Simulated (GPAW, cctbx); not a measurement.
# How far are the atoms of AlN from free atoms?

Aim: compute the bonding part of the density of AlN, find which reflections carry it, and see how it biases an ordinary refinement.

The structure was built from the rock-salt structure type, with a starting volume within about 10 % of a database entry's, and then relaxed; it need not be the stable form. All numbers below are calculated.

## Step 1: Relax the structure

The density hangs on the geometry, so cell and atoms are relaxed first, with the symmetry held. The cutoff is set higher than for the density because stress converges slowly with plane waves.

Settings: GPAW 26.7.0, PBE, 900 eV, 6×6×6 k-points, Fermi–Dirac width 0.05 eV, BFGS to 0.03 eV/Å.

```text
cell
1.0
     0.000000000    2.034703612    2.034703612
     2.034703612    0.000000000    2.034703612
     2.034703612    2.034703612    0.000000000
Al N
1 1
Direct
0.000000000 0.000000000 0.000000000
0.500000000 0.500000000 0.500000000
```

```console
$ OMP_NUM_THREADS=1 mpirun -n 4 gpaw python run.py > gpaw.log
```

```text
BFGS:    0      -14.536983        0.094098
BFGS:    1      -14.537346        0.066686
BFGS:    2      -14.537780        0.000680
cell  2.8842 2.8842 2.8842  60.00 60.00 60.00
volume 16.964 A^3, largest force 0.000 eV/A, largest stress 0.01 GPa
```

After 2 steps the volume has changed by +0.7 % and the energy by -0.001 eV; the largest stress left is 0.01 GPa. It took 6.4 s on 4 cores of Arm Neoverse V1 (shared host), peak memory 0.63 GiB.

Relaxed structure: Fm-3m (no. 225), a = 4.0788 Å, b = 4.0788 Å, c = 4.0788 Å, α = 90.00°, β = 90.00°, γ = 90.00°.

| atom | mult. | x | y | z |
| --- | --- | --- | --- | --- |
| Al1 | 4 | 0 | 0 | 0 |
| N1 | 4 | 1/2 | 0 | 0 |

## Step 2: Density and charge transfer

X-rays see the whole electron density, so the PAW density is rebuilt with its core regions. Subtracting spherical free atoms from the same code cancels the cores and leaves the deformation density Δρ, the part due to bonding.

Settings: PBE, 550 eV, 8×8×8 k-points, Fermi–Dirac width 0.05 eV; primitive cell of 2 atoms.

```console
$ OMP_NUM_THREADS=1 mpirun -n 4 gpaw python run.py > gpaw.log
```

```text
|iter:   1|       0s |  -15.561056 | -0.10 |       |
|iter:   2|       0s |  -15.225348 | -2.19 | -0.63 |
|iter:   3|       0s |  -14.201770 | -0.87 | -0.68 |
...
|iter:   6|       1s |  -14.219429 | -5.55 | -2.85 |
|iter:   7|       1s |  -14.219436c| -6.60 | -3.25 |
|iter:   8|       1s |  -14.219436c| -7.73c| -4.86c|
```

```text
grid (32, 32, 32)  electrons 20.000  moved by bonding 0.560 e
deformation density beyond 0.5 A of the nuclei: max 0.197, min -0.110 e/A^3
atom        x       y       z   Voronoi charge  moment
Al1    0.0000  0.0000  0.0000      0.458       0.00
N 2    0.5000  0.5000  0.5000     -0.458       0.00
mean inner potential of superposed free atoms 23.074 V
total magnetic moment 0.000 muB
```

Deformation density in a plane through the shortest contact of the Al atom at the origin, in 0.01 e/Å³ (clipped at ±99); x from -1.6 to 3.6 Å, y from 2.4 down to -2.4 Å:

```text
 -8  -5   8  13   .   .  15  10  -3  -8   .   .  -8  -1  11  15
 -3  -2  13  19   .   .  19  15   0  -4   .   .  -4   2  15  17
 -9  -5   6  12  17  18  13   8  -4  -9  -4  -5  -9  -2  10  14
 -4  -4  -2   6  13  14   7  -1  -4  -4  -1  -2  -5  -4   0   8
  9   1  -4  -6  -3  -2  -5  -4   0   8  14  14   7  -1  -5  -5
 15  11  -2  -9   .   .  -9  -3   9  13   .   .  13   7  -5  -8
 17  15   2  -4   .   .  -4   0  14  19   .   .  19  13  -2  -3
 14  11  -2  -9   .   .  -9  -3   9  14   .   .  13   7  -5  -8
  9   1  -4  -6  -3  -2  -5  -4   0   8  14  14   7  -1  -5  -5
 -4  -5  -2   6  13  14   7  -1  -4  -4  -1  -2  -5  -4   0   9
 -9  -5   6  12  18  17  13   8  -4  -9  -4  -5  -9  -2  10  14
 -3  -2  13  19   .   .  19  14   0  -4   .   .  -4   2  15  18
 -8  -5   8  14   .   .  14  10  -3  -8   .   .  -8  -1  11  15
```

Atoms in or within 0.15 Å of the plane: Al (2.0, 2.0), Al (2.0, -2.0), Al (0.0, 0.0), N (2.0, 0.0), N (0.0, 2.0), N (0.0, -2.0) Å. Dots mark points within about 0.45 Å of a nucleus; large values next to them are atomic features.

N gains most (-0.46 e) and Al loses most (+0.46 e), as electronegativity suggests. Such charges fall far short of formal ones, since overlapping free atoms already put density on their neighbours. Along the shortest contact from the Al atom at the map's origin, Al–N at 2.04 Å, Δρ is +0.08 e/Å³ at the midpoint; the highest value on the line, +0.19, lies at the edge of the range, 0.5 Å from N, and is an atomic rather than a bond feature: the build-up leans to one atom, as in a polar bond or on the flank of an anion. At the midpoints of other shortest contacts it is -0.03 (Al–Al, 2.88 Å) e/Å³. Point values carry grid noise of about 0.01 e/Å³. The run needed 8 iterations, 4.2 s.

## Step 3: From the density to structure factors

The Fourier components of Δρ, added to those of the free atoms, give the static X-ray structure factors; the Mott–Bethe relation turns them into the Fourier components V of the potential that fast electrons feel.

```text
static structure factors of the conventional cell: F in electrons, V (Mott-Bethe) in volts
   h  k  l      d  |F| table  |F| free   |F| DFT   change   |V| free  |V| DFT  change %
   1  1  1  2.3549    18.428    18.499    16.974   -1.526     2.060    2.632     27.7
   0  2  0  2.0394    49.649    49.596    50.514    0.918     8.542    8.284     -3.0
   0  2  2  1.4421    40.519    40.444    40.349   -0.096     5.556    5.570      0.2
   1  3  1  1.2298    17.356    17.230    17.511    0.281     0.692    0.663     -4.2
   2  2  2  1.1774    35.012    34.960    34.730   -0.229     4.218    4.239      0.5
   0  4  0  1.0197    31.053    31.031    31.191    0.160     3.439    3.428     -0.3
   1  3  3  0.9357    14.025    13.911    14.007    0.096     0.597    0.591     -1.0
   0  4  2  0.9120    28.016    28.009    28.021    0.012     2.921    2.921     -0.0
```

The largest X-ray change is -1.53 e on 111, 8.2 % of |F|. For electrons V goes as (Z − F)/g², so a change of F counts against Z − F, which is small at low angle and wherever the atoms' terms cancel: |V| of 111 moves by +27.7 % (2.06 to 2.63 V) against -8.2 % in |F|. The last three rows change by 0.16 e or less, against 1.53 e at the top: the effect is concentrated at low angle. The tabulated Hartree–Fock atoms differ from the free DFT atoms by up to 0.13 e, so the choice of reference atom matters too.

## Step 4: The functional ladder

The same geometry is run with other functionals, to see whether the bonding signal is larger than the spread between approximations. Free atoms are LDA for LDA and PBE otherwise, meta-GGAs and hybrids keep PBE cores; hybrids take a coarser mesh, so PBE is repeated on it.

| run | ΔF 111 (e) | ΔF 020 (e) | ΔF 131 (e) | q(N) (e) | moved (e) | time |
| --- | --- | --- | --- | --- | --- | --- |
| PBE | -1.526 | +0.918 | +0.281 | -0.458 | 0.560 | 4.2 s |
| LDA | -1.506 | +0.896 | +0.274 | -0.451 | 0.550 | 4 s |
| RPBE | -1.548 | +0.915 | +0.315 | -0.469 | 0.566 | 4.2 s |
| r2SCAN | -1.657 | +0.966 | +0.339 | -0.504 | 0.612 | 5.4 s |
| HSE06 5×5×5 | -1.608 | +0.942 | +0.328 | -0.488 | 0.595 | 2.4 min |
| PBE 5×5×5 | -1.534 | +0.927 | +0.282 | -0.460 | 0.563 | 4.1 s |
| PBE 300 eV | -1.166 | +0.549 | +0.659 | -0.403 | 0.591 | 3.9 s |
| PBE 750 eV | -1.543 | +0.936 | +0.258 | -0.459 | 0.556 | 4.9 s |
| PBE 4×4×4 | -1.555 | +0.948 | +0.282 | -0.466 | 0.571 | 3.8 s |
| PBE 2×2×2 (unsound) | -1.887 | +1.292 | +0.294 | -0.558 | 0.702 | 3.8 s |

At the base's settings ΔF(111) spans -1.657 to -1.506 e, a spread of 10 % of the PBE value; over the three listed reflections the spread is at most 23 %, so sign and size hold across the functionals. Like for like on the coarse mesh, ΔF(111) goes from -1.534 e (PBE) to -1.608 e (HSE06), at 35 times the time; the mesh alone moves PBE by -0.008 e. The run marked unsound (k-mesh far too coarse) misses ΔF(111) by 0.361 e. The hybrid runs use crystal symmetry and a single coarse mesh, with no separate check of either. Times are from shared hosts.

## Step 5: Refining ordinary atoms against data with bonding

Routine crystallography fits spherical atoms. To see the bias, intensities are simulated from tabulated atoms plus the DFT change ΔF, so that bonding alone can misfit (1066 reflections of the full sphere, merged to the counts below, to 0.4 Å, 1 % proportional noise plus counting noise, assumed isotropic U as listed, Δρ smeared by the mean U) and refined with cctbx over different ranges.

```
                    range  data      R1   GooF  U Al1 (true 0.0114)  U N1 (true 0.0132)  largest shift (Å)  Δρ max, min (e/Å³)
                 all data    46  0.0106   5.39               0.0113              0.0131             0.0000         0.20, -0.12
 low resolution, d > 0.84     8  0.0192  13.45               0.0101              0.0118             0.0000         0.20, -0.13
     high order, d < 0.75    35  0.0031   0.84               0.0114              0.0132             0.0000         0.03, -0.03
occupancies free, d > 0.7    12  0.0102   7.15               0.0110              0.0158             0.0000         0.14, -0.10
```

With all data GooF is 5.39, so the misfit of spherical atoms stands above the noise; the top residual peak lies 0.00 Å from N and 2.04 Å from Al, on the atom. No U is off by more than 3 s.u. at low resolution. Symmetry fixes every coordinate, so the shifts are zero by construction. With Al1 held at 1 and the scale free, the other occupancies refine to N1 1.070(0.019), on sites that are all full: they absorb part of the misfit, and only ratios to the fixed site mean anything.

## Step 6: Answer

Bonding moves 0.56 e in the primitive cell of AlN and changes the structure factors of the conventional cell in the table above by at most 1.53 e (111, 8.2 %). The shortest bond, Al–N, has Δρ = +0.08 e/Å³ at its midpoint, on a slope that rises towards one atom. At the base's settings ΔF(111) spans -1.657 to -1.506 e, a spread of 10 % of the PBE value; over the three listed reflections the spread is at most 23 %, so sign and size hold across the functionals. With all data GooF is 5.39, so the misfit of spherical atoms stands above the noise. Limits: static density, frozen cores, no spin–orbit coupling.

[Outputs are excerpts: Python notices, other lines and further rows are left out; steps that failed or that the build refused (PBEsol, TPSS) are not shown.]

[Logs are printed without paths, hosts, clocks, repeated set-up lines and the standing remarks that a program may print on its own settings, such as how far it seeks lower states.]
